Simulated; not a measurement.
**Ir(100) / 2 layers LiF / Ir(100) under bias**

How much leaks through the barrier in Ir(100) / 2 layers LiF / Ir(100)?

Program: an electronic-structure code. Level of theory: plane-wave DFT, PBE+D3(BJ), PAW files; relaxation of a short slab with its lowest layers held; PAW set soft_1, in the first sound run; inputs show where later runs differ. Results are calculated unless marked as measured.

### Step 1. Starting point

The cell holds 12 atoms: 8 Ir, 2 F and 2 Li. Cell: a = 2.715 Å, b = 2.715 Å, c = 34.429 Å, α = 90.0°, β = 90.0°, γ = 90.0°. It derives from LiF and Ir. Vacuum lies along c.

### Step 2. Relaxing the junction's middle

The distances at the junction aren't known in advance. A short slab of four layers a side finds them cheaply; its lowest layers are held. D3(BJ) dispersion is added in case the barrier binds weakly; it also acts between the metal's atoms, where it tends to overbind.

input.yaml

```yaml
crystal:
  lattice:
    - [2.7148657757, 0.0, 0.0]
    - [0.0, 2.7148657757, 0.0]
    - [0.0, 0.0, 34.4290345054]
  atoms:
    - { symbol: Ir, position: [0.5, 0.5, 0.1742715149] }
    - { symbol: Ir, position: [0.0, 0.0, 0.2300296861] }
    - { symbol: Ir, position: [0.5, 0.5, 0.2857878573] }
    - { symbol: Ir, position: [0.0, 0.0, 0.3415460285] }
    - { symbol: F, position: [0.0, 0.0, 0.4257772607] }
    - { symbol: Li, position: [0.5, 0.5, 0.4257772607] }
    - { symbol: F, position: [0.5, 0.5, 0.4870869819] }
    - { symbol: Li, position: [0.0, 0.0, 0.4870869819] }
    - { symbol: Ir, position: [0.5, 0.5, 0.5713182141] }
    - { symbol: Ir, position: [0.0, 0.0, 0.6270763853] }
    - { symbol: Ir, position: [0.5, 0.5, 0.6828345564] }
    - { symbol: Ir, position: [0.0, 0.0, 0.7385927276] }
kpoints:
  mp_grid: { grid: [9, 9, 1] }
hamiltonian:
  xc: pbe
  dispersion: d3bj
  pseudopotentials: { kind: paw, paw: { folder: soft_1 } }
scf:
  occupations: { method: fermi_dirac, width: 0.1 }
relax:
  f_tol: 0.03
  max_steps: 80
  constraints: [{ sites: [0, 1] }]
output:
  write_potential: true
  write_density: true
  volumetric_format: npy
```

Launch:

```bash
$ dft run input.yaml --threads 4 --pin off --max-ram 15360MiB --backend cpu --events-out ev --progress --plain --runs-dir out
```

Numbers of over 12 decimals in the logs are rounded to 6 here.

Log:

```text
Warning: crystal.symmetry: narrowed to the stabiliser of the relax constraints — unitary ops 16 → 8; lowered at sites 0, 1, 10, 11 (the operations that carried what is held of a site onto what its image site leaves free; the constrained walk keeps no symmetry that its constraints do not admit)
Engine: dft, aarch64-unknown-linux-gnu
Pseudopotentials: kind: paw
Pseudopotential: Ir, paw, valence charge 17, recommended cutoff 420 eV (normal), soft_1/Ir.paw
Pseudopotential: F, paw, valence charge 7, recommended cutoff 420 eV (normal), soft_1/F.paw
Pseudopotential: Li, paw, valence charge 3, recommended cutoff 420 eV (normal), soft_1/Li.paw
Functional definition: PBE
  parameter kappa = 0.804
  parameter beta = 0.066725
  exchange = pbe_x(kappa = kappa, mu = beta*pi^2/3)
  correlation = pbe_c(beta = beta)
Crystal: 12 atoms, lattice volume = 253.759 Å³
Basis set: ecut = 420 eV, 5055 PW (Γ), exchange–correlation on 40×40×480 points (8 copies of the dense FFT grid, shifted against one another)
Bands: 94, of which v1, the nominal top of the filled ones, is band 78 counted from 1 (77 counted from 0)
Symmetry: 8 space group operations
k-points: 15 of 81
Non-local potential: Ir, projectors of the file, l = 0: 3, l = 1: 2, l = 2: 2, l = 3: 1
Non-local potential: F, projectors of the file, l = 0: 2, l = 1: 2, l = 2: 1
Non-local potential: Li, projectors of the file, l = 0: 3, l = 1: 2, l = 2: 1
PAW form: soft (Blöchl's): semilocal exchange-correlation on the pseudo side does not see the compensation charge
PAW one-centre angular grid: Ir, 590 points (default); XC on 64 Gauss nodes
PAW one-centre angular grid: F, 110 points (default); XC on 64 Gauss nodes
PAW one-centre angular grid: Li, 110 points (default); XC on 96 Gauss nodes
Initial density: superposition of atomic densities (neutral atoms: chi_scale 0, normalization atom)
Initial wavefunctions: pseudopotential atomic-orbital guess
Functional: x = pbe(κ = 0.804, μ = 0.219515), c = pbe(β = 0.066725)
SCF iter   1: F=—  HF=-97529.835042 eV  |F-HF|=—  |Δ(HF+E_count)|=         —  Δρ=5.81e-2  dr2=3.01e1  ethr=3.10e-3  ⟨swp⟩=7.8  Hψ=5968  notcnv=0  defer=5
preconditioner: auto → LDOS  [metal: Δε(μ)=0.019 eV  Ē_g=7.386 eV  σ=0.100 eV  W_gap=0.05  n_scr=70 (ndim 8)  ℏωp=21.4 eV  f_vac=0.338  D(μ)=11.63/eV (n_scr^D=106)  β→1.0]
SCF iter   2: F=—  HF=-97529.070471 eV  |F-HF|=—  |Δ(HF+E_count)|=   7.65e-1  Δρ=7.27e-2  dr2=1.05e1  ethr=3.10e-3  ⟨swp⟩=3.4  Hψ=3319  notcnv=0  defer=33
SCF iter   3: F=—  HF=-97526.687433 eV  |F-HF|=—  |Δ(HF+E_count)|=    2.38e0  Δρ=7.11e-3  dr2=6.71e-1  ethr=3.10e-3  ⟨swp⟩=2.5  Hψ=2617  notcnv=0  defer=35
SCF iter   4: F=—  HF=-97526.634679 eV  |F-HF|=—  |Δ(HF+E_count)|=   5.28e-2  Δρ=2.60e-3  dr2=3.46e-2  ethr=4.30e-4  ⟨swp⟩=2.1  Hψ=2353  notcnv=0  defer=34
SCF iter   5: F=—  HF=-97526.631991 eV  |F-HF|=—  |Δ(HF+E_count)|=   2.69e-3  Δρ=9.42e-4  dr2=1.40e-2  ethr=2.22e-5  ⟨swp⟩=2.1  Hψ=2215  notcnv=0  defer=35
SCF iter   6: F=—  HF=-97526.632812 eV  |F-HF|=—  |Δ(HF+E_count)|=   8.21e-4  Δρ=3.96e-4  dr2=7.67e-4  ethr=9.01e-6  ⟨swp⟩=1.5  Hψ=1423  notcnv=0  defer=35
SCF iter   7: F=—  HF=-97526.632698 eV  |F-HF|=—  |Δ(HF+E_count)|=   1.14e-4  Δρ=1.09e-4  dr2=1.34e-4  ethr=4.92e-7  ⟨swp⟩=2.3  Hψ=2441  notcnv=0  defer=35
SCF iter   8: F=-97526.632690 eV  HF=-97526.632693 eV  |F-HF|=3.10e-6  |Δ(HF+E_count)|=   5.28e-6  Δρ=3.80e-5  dr2=8.29e-6  ethr=1.44e-8  ⟨swp⟩=12.1  Hψ=13509  notcnv=0
SCF 1 converged in 8 iterations: F = -97526.632690 eV  dr2 = 8.29e-6
  greatest PAW one-centre occupation: 1.000 electrons in one spin orbital (limit 2), on the Ir atom at site 9 (counted from 0), in its partial waves of l = 0
relax step   1: F+E_penalty+E_count = -97526.63268975 eV  Δ(F+E_penalty+E_count) = +0.000e0 eV  max|allowed force component| = 7.964e-1 eV/Å  Δτ_max = 0.0000 Å  (8 SCF iters, dr2 threshold 2.25e-5 eV, accepted)
Initial density: handed on by an earlier stage of this run
Initial wavefunctions: those handed on with the density
iter 1 solved again at ethr=2.29e-3 eV; its pass at ethr=3.10e-3 eV (dr2=3.58e0 eV) is discarded
SCF iter   1: F=—  HF=-97526.700107 eV  |F-HF|=—  |Δ(HF+E_count)|=         —  Δρ=1.09e-2  dr2=3.56e0  ethr=2.29e-3  ⟨swp⟩=1.0  Hψ=5523  notcnv=0  defer=8
preconditioner: auto → LDOS  [metal: Δε(μ)=0.005 eV  Ē_g=7.769 eV  σ=0.100 eV  W_gap=0.01  n_scr=70 (ndim 8)  ℏωp=21.9 eV  f_vac=0.349  D(μ)=12.42/eV (n_scr^D=116)  β→1.0]
SCF iter   2: F=—  HF=-97526.675421 eV  |F-HF|=—  |Δ(HF+E_count)|=   2.47e-2  Δρ=4.81e-3  dr2=1.73e-1  ethr=2.28e-3  ⟨swp⟩=2.0  Hψ=1710  notcnv=0  defer=8
SCF iter   3: F=—  HF=-97526.649038 eV  |F-HF|=—  |Δ(HF+E_count)|=   2.64e-2  Δρ=2.17e-3  dr2=2.72e-2  ethr=1.11e-4  ⟨swp⟩=2.7  Hψ=2895  notcnv=0  defer=28
SCF iter   4: F=—  HF=-97526.643046 eV  |F-HF|=—  |Δ(HF+E_count)|=   5.99e-3  Δρ=5.38e-4  dr2=3.08e-3  ethr=1.74e-5  ⟨swp⟩=2.7  Hψ=2519  notcnv=0  defer=35
SCF iter   5: F=—  HF=-97526.642879 eV  |F-HF|=—  |Δ(HF+E_count)|=   1.67e-4  Δρ=2.42e-4  dr2=4.83e-4  ethr=1.98e-6  ⟨swp⟩=2.4  Hψ=2055  notcnv=0  defer=35
SCF iter   6: F=—  HF=-97526.642896 eV  |F-HF|=—  |Δ(HF+E_count)|=   1.72e-5  Δρ=8.19e-5  dr2=4.94e-5  ethr=3.10e-7  ⟨swp⟩=1.9  Hψ=1699  notcnv=0  defer=35
SCF iter   7: F=-97526.642894 eV  HF=-97526.642897 eV  |F-HF|=3.30e-6  |Δ(HF+E_count)|=   1.62e-6  Δρ=2.03e-5  dr2=4.60e-6  ethr=2.54e-8  ⟨swp⟩=13.9  Hψ=13244  notcnv=0
SCF 2 converged in 7 iterations: F = -97526.642894 eV  dr2 = 4.60e-6
  Residual-converged pass: ⟨swp⟩=1.0  Hψ=1470  notcnv=0  max |occ|·‖R‖ = 7.0e-9 eV (tolerance 1.0e-8 eV)  dr2=4.60e-6  dr2_onsite=3.00e-8  max |Δocc| = 1.0e-10
  greatest PAW one-centre occupation: 1.000 electrons in one spin orbital (limit 2), on the Ir atom at site 2 (counted from 0), in its partial waves of l = 0
relax step   2: F+E_penalty+E_count = -97526.64289402 eV  Δ(F+E_penalty+E_count) = -1.020e-2 eV  max|allowed force component| = 9.016e-1 eV/Å  Δτ_max = 0.1920 Å  (7 SCF iters, dr2 threshold 3.96e-5 eV, accepted)
iter 1 solved again at ethr=6.94e-4 eV; its pass at ethr=3.10e-3 eV (dr2=1.08e0 eV) is discarded
SCF iter   1: F=—  HF=-97526.779035 eV  |F-HF|=—  |Δ(HF+E_count)|=         —  Δρ=1.03e-2  dr2=1.08e0  ethr=6.94e-4  ⟨swp⟩=1.3  Hψ=5250  notcnv=0  defer=26
preconditioner: auto → LDOS  [metal: Δε(μ)=0.028 eV  Ē_g=7.653 eV  σ=0.100 eV  W_gap=0.07  n_scr=70 (ndim 8)  ℏωp=21.9 eV  f_vac=0.348  D(μ)=12.44/eV (n_scr^D=116)  β→1.0]
SCF iter   2: F=—  HF=-97526.748105 eV  |F-HF|=—  |Δ(HF+E_count)|=   3.09e-2  Δρ=3.53e-3  dr2=1.18e-1  ethr=6.94e-4  ⟨swp⟩=2.0  Hψ=1896  notcnv=0  defer=26
SCF iter   3: F=—  HF=-97526.746134 eV  |F-HF|=—  |Δ(HF+E_count)|=   1.97e-3  Δρ=2.88e-3  dr2=3.31e-2  ethr=7.58e-5  ⟨swp⟩=2.4  Hψ=2770  notcnv=0  defer=29
SCF iter   4: F=—  HF=-97526.737521 eV  |F-HF|=—  |Δ(HF+E_count)|=   8.61e-3  Δρ=6.57e-4  dr2=2.86e-3  ethr=2.12e-5  ⟨swp⟩=2.9  Hψ=2841  notcnv=0  defer=29
SCF iter   5: F=—  HF=-97526.737146 eV  |F-HF|=—  |Δ(HF+E_count)|=   3.75e-4  Δρ=2.64e-4  dr2=2.37e-4  ethr=1.83e-6  ⟨swp⟩=2.7  Hψ=2234  notcnv=0  defer=29
SCF iter   6: F=-97526.737153 eV  HF=-97526.737168 eV  |F-HF|=1.57e-5  |Δ(HF+E_count)|=   2.22e-5  Δρ=7.81e-5  dr2=3.21e-5  ethr=3.26e-8  ⟨swp⟩=12.5  Hψ=14371  notcnv=0
SCF 3 converged in 6 iterations: F = -97526.737153 eV  dr2 = 3.21e-5
relax step   3: F+E_penalty+E_count = -97526.73715259 eV  Δ(F+E_penalty+E_count) = -9.426e-2 eV  max|allowed force component| = 1.358e-1 eV/Å  Δτ_max = 0.1917 Å  (6 SCF iters, dr2 threshold 5.08e-5 eV, accepted)
[...]
relax step   4: F+E_penalty+E_count = -97526.74929094 eV  Δ(F+E_penalty+E_count) = -1.214e-2 eV  max|allowed force component| = 6.900e-2 eV/Å  Δτ_max = 0.1386 Å  (8 SCF iters, dr2 threshold 1.15e-6 eV, accepted)
[...]
relax step   5: F+E_penalty+E_count = -97526.75808967 eV  Δ(F+E_penalty+E_count) = -8.799e-3 eV  max|allowed force component| = 4.642e-2 eV/Å  Δτ_max = 0.1951 Å  (9 SCF iters, accepted)
SCF iter   1: F=—  HF=-97526.760656 eV  |F-HF|=—  |Δ(HF+E_count)|=         —  Δρ=2.47e-3  dr2=1.04e-1  ethr=6.28e-4  ⟨swp⟩=3.9  Hψ=2758  notcnv=0  defer=38
preconditioner: auto → LDOS  [metal: Δε(μ)=0.045 eV  Ē_g=7.776 eV  σ=0.100 eV  W_gap=0.11  n_scr=70 (ndim 8)  ℏωp=21.9 eV  f_vac=0.357  D(μ)=12.46/eV (n_scr^D=116)  β→1.0]
SCF iter   2: F=—  HF=-97526.759096 eV  |F-HF|=—  |Δ(HF+E_count)|=   1.56e-3  Δρ=6.90e-4  dr2=8.43e-3  ethr=6.67e-5  ⟨swp⟩=1.9  Hψ=1850  notcnv=0  defer=38
SCF iter   3: F=—  HF=-97526.758618 eV  |F-HF|=—  |Δ(HF+E_count)|=   4.78e-4  Δρ=5.05e-4  dr2=1.11e-3  ethr=5.40e-6  ⟨swp⟩=2.9  Hψ=2507  notcnv=0  defer=38
SCF iter   4: F=—  HF=-97526.758341 eV  |F-HF|=—  |Δ(HF+E_count)|=   2.77e-4  Δρ=1.29e-4  dr2=1.30e-4  ethr=7.09e-7  ⟨swp⟩=2.9  Hψ=2749  notcnv=0  defer=38
SCF iter   5: F=—  HF=-97526.758340 eV  |F-HF|=—  |Δ(HF+E_count)|=   7.33e-7  Δρ=5.01e-5  dr2=1.97e-5  ethr=8.33e-8  ⟨swp⟩=2.5  Hψ=2256  notcnv=0  defer=38
SCF iter   6: F=—  HF=-97526.758411 eV  |F-HF|=—  |Δ(HF+E_count)|=   7.03e-5  Δρ=1.84e-5  dr2=2.05e-6  ethr=1.26e-8  ⟨swp⟩=2.1  Hψ=2089  notcnv=0  defer=38
SCF iter   7: F=—  HF=-97526.758411 eV  |F-HF|=—  |Δ(HF+E_count)|=   2.83e-7  Δρ=4.81e-6  dr2=1.58e-7  ethr=1.32e-9  ⟨swp⟩=2.0  Hψ=1990  notcnv=0  defer=38
SCF iter   8: F=-97526.758411 eV  HF=-97526.758411 eV  |F-HF|=6.98e-9  |Δ(HF+E_count)|=   5.25e-8  Δρ=1.41e-6  dr2=2.31e-8  ethr=6.41e-11  ⟨swp⟩=11.2  Hψ=10674  notcnv=0
SCF 6 converged in 8 iterations: F = -97526.758411 eV  dr2 = 2.31e-8
relax step   6: F+E_penalty+E_count = -97526.75841099 eV  Δ(F+E_penalty+E_count) = -3.213e-4 eV  max|allowed force component| = 2.175e-2 eV/Å  Δτ_max = 0.0345 Å  (8 SCF iters, accepted)
NSCF: frozen V_eff on 15 k-points
the band table was solved once a step of the walk had ended and its energy, with any forces and stress, was formed, with the checks that follow a solve (6984 applications of the Hamiltonian). They found nothing against the state; the energy, forces and stress were not computed again (output.eigenvalues in the input reference)
WARN: The input density's exchange-correlation potential varies sharply where the density is thin. Do not read a vacuum level from v_tot or v_xc, or from such a field of the output density. On a cell that repeats whose density bears no net charge and no dipole along the vacuum's axis use v_es (v_loc + v_h of the components); under efield.dipole_correction with no amplitude use v_es + v_field, which holds any external [...]
SCF converged after 8 iterations
Free energy (F): -97526.758411 eV
Harris-Foulkes:  -97526.758411 eV  (|F-HF|=6.98e-9)
Internal energy: -97526.363934 eV  (E = F + TS)
E sigma→0 (E₀):  -97526.561172 eV
Entropy (-TS):   -0.394477 eV (-32.873 meV/atom)
Fermi energy:    9.723037 eV
--- Per-component energies (eV) ---
  E_band       = -2927.265798
  E_kinetic    = 4747.482737
  E_local      = -231394.233772  (includes V_loc(G=0)·N_el)
  E_nonlocal   = 1657.565642
  E_hartree    = 113379.244804
  E_xc         = -2010.581674
  E_vxc        = -2269.415462  (∫ρ·V_xc dr)
  E_paw        = -74580.786944  (= ΣΔE_a)
  E_vpaw       = -2427.178264  (= ΣTr[D̂ρ^β])
  E_aug_tail   = 0.004631  (compensation charges beyond the density's cutoff)
  E_ewald      = 90680.244287
  E_disp       = -5.303645  (pairwise vdW)
  E_smearing   = -0.394477  (= −TS)
  E_closure    = -0.000000  (closes the sum)
  Σ components = -97526.758411   (vs F -97526.758411, Δ=0.00e0)
--- Forces (eV/Å), atoms counted from 1 ---
  atom   1  Ir     0.00000000     0.00000000     0.78921710
  atom   2  Ir     0.00000000     0.00000000    -0.79277509
  atom   3  Ir    -0.00000000     0.00000000     0.00484858
  atom   4  Ir     0.00000000     0.00000000    -0.00017569
  atom   5  F     -0.00000000     0.00000000     0.01117390
  atom   6  Li     0.00000000     0.00000000     0.01043169
  atom   7  F     -0.00000000     0.00000000    -0.02174512
  atom   8  Li    -0.00000000     0.00000000    -0.01087096
  atom   9  Ir    -0.00000000     0.00000000     0.00811209
  atom  10  Ir    -0.00000000     0.00000000     0.00066197
  atom  11  Ir    -0.00000000     0.00000000     0.00524727
  atom  12  Ir     0.00000000     0.00000000    -0.00404971
  max |Σ_I F_I| component: 7.60e-5 eV/Å
--- Band table (eV; the first three rows and the last of 15) ---
  k-point 0: bands = [... 74 lower, 9.3977, 9.5637, 9.5664, 9.5664, 9.5856, 9.5856, 9.9592, 10.1156, ... 12 higher]
  k-point 1: bands = [... 74 lower, 8.6925, 8.7354, 8.8419, 8.8712, 9.6363, 9.6956, 10.0033, 10.0410, ... 12 higher]
  k-point 2: bands = [... 74 lower, 8.7129, 8.7355, 8.8641, 8.9080, 9.5932, 9.6199, 9.8318, 9.8460, ... 12 higher]
  k-point 14: bands = [... 74 lower, 10.4797, 10.5051, 10.8627, 10.9173, 11.3484, 11.3939, 11.5803, 11.6342, ... 12 higher]
--- Relaxed structure (6 steps of the walk, 6 accepted, 0 SCFs on fresh bases) ---
  F+E_penalty+E_count = -97526.75841099 eV   max|allowed force component| = 2.175e-2 eV/Å
  atoms:
    - { symbol: Ir, position: [0.5, 0.5, 0.174272] }
    - { symbol: Ir, position: [0.0, 0.0, 0.230030] }
    - { symbol: Ir, position: [0.5, 0.5, 0.286253] }
    - { symbol: Ir, position: [0, 0.0, 0.339923] }
    - { symbol: F, position: [0, 0.0, 0.418834] }
    - { symbol: Li, position: [0.5, 0.5, 0.417398] }
    - { symbol: F, position: [0.5, 0.5, 0.478674] }
    - { symbol: Li, position: [0, 0.0, 0.479917] }
    - { symbol: Ir, position: [0.5, 0.5, 0.557283] }
    - { symbol: Ir, position: [0, 0.0, 0.610837] }
    - { symbol: Ir, position: [0.5, 0.5, 0.667671] }
    - { symbol: Ir, position: [0, 0.0, 0.721099] }
```

Wall time 67 s (4 threads of Arm Neoverse V1, shared host); peak memory 0.92 GiB.

This run has no spin polarisation, although Ir can carry a moment.

The steps of the relaxation:

| step | energy less that of the first step (eV) | largest force component (eV/Å) |
| --- | --- | --- |
| 1 | 0.0000 | 0.7964 |
| 2 | -0.0102 | 0.9016 |
| 3 | -0.1045 | 0.1358 |
| 4 | -0.1166 | 0.0690 |
| 5 | -0.1254 | 0.0464 |
| 6 | -0.1257 | 0.0217 |

The atoms that moved most (Å):

| atom | dx | dy | dz | length |
| --- | --- | --- | --- | --- |
| Ir12 | 0.000 | 0.000 | -0.602 | 0.602 |
| Ir10 | 0.000 | 0.000 | -0.559 | 0.559 |
| Ir11 | 0.000 | 0.000 | -0.522 | 0.522 |
| Ir9 | 0.000 | 0.000 | -0.483 | 0.483 |
| F7 | 0.000 | 0.000 | -0.290 | 0.290 |
| Li6 | 0.000 | 0.000 | -0.288 | 0.288 |
| Li8 | 0.000 | 0.000 | -0.247 | 0.247 |
| F5 | 0.000 | 0.000 | -0.239 | 0.239 |

This step gave:

- free energy: -97526.7584 eV
- energy at zero smearing: -97526.5612 eV
- Fermi energy: 9.723 eV

The largest force component on a free atom ends at 0.022 eV/Å, under the tolerance of 0.03, after 6 steps.

[end of part 1 of 2]

[Logs are printed without paths, hosts, clocks, repeated set-up lines and the standing remarks that a program may print on its own settings, such as how far it seeks lower states.]

[Hosts, paths, dates, database ids (printed as entryN), source tags and the programs' standing remarks are cut or masked in the printed files.]
